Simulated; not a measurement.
```json
{"subject": "The 1T-VSe2 monolayer between two gates", "lattice_ang": [[3.2854, 0.0, 0.0], [-1.6427, 2.8453, -0.0], [0.0, 0.0, 36.6779]], "atoms": [["Se", 0.6667, 0.3333, 0.4567], ["V", 0.0, 0.0, 0.5], ["Se", 0.3333, 0.6667, 0.5433]], "method": "plane-wave DFT, PBE-D3(BJ), built-in PAW (and 1 further level or step)", "program": "unnamed code", "settings_of_one_run": "cutoff 420 eV, 48×48×1 k-mesh, Fermi-Dirac occupations, smearing width 0.02585 eV, collinear spin, 1 layers, stack 1T-VSe2 monolayer, gates two, alike, added electrons 0, PAW set soft 2, distance from the layer to a gate 4 Å, starting moments -0.03 0.41 -0.03 μB", "cost": "11 runs, 28 min in all on 4 threads of Arm Neoverse V1, shared host (the runs of this entry)", "notes": "The run is spin-polarised, with a total moment of 0.53 μB a cell (absolute 0.70). The program’s warnings: xc potential rough in thin density. Spin-orbit coupling is left out.", "results": {"gap_with_uncharged_gates": "none", "gate_voltage_at_11x1e13_holes_per_cm2": "-3.02 V", "gate_voltage_at_6x1e13_electrons_per_cm2": "+1.62 V", "total_capacitance_near_9x1e13_holes_per_cm2": "5.80 µF/cm²"}}
```

[Logs are printed without paths, hosts, clocks, repeated set-up lines and the standing remarks that a program may print on its own settings, such as how far it seeks lower states.]

[Hosts, paths, dates, database ids (printed as entryN), source tags and the programs' standing remarks are cut or masked in the printed files.]

[Maps of the electrostatic potential energy from the program leave out the sawtooth potential of an applied field or a dipole correction, so their vacuum need not be flat; planar profiles and work functions include it.]
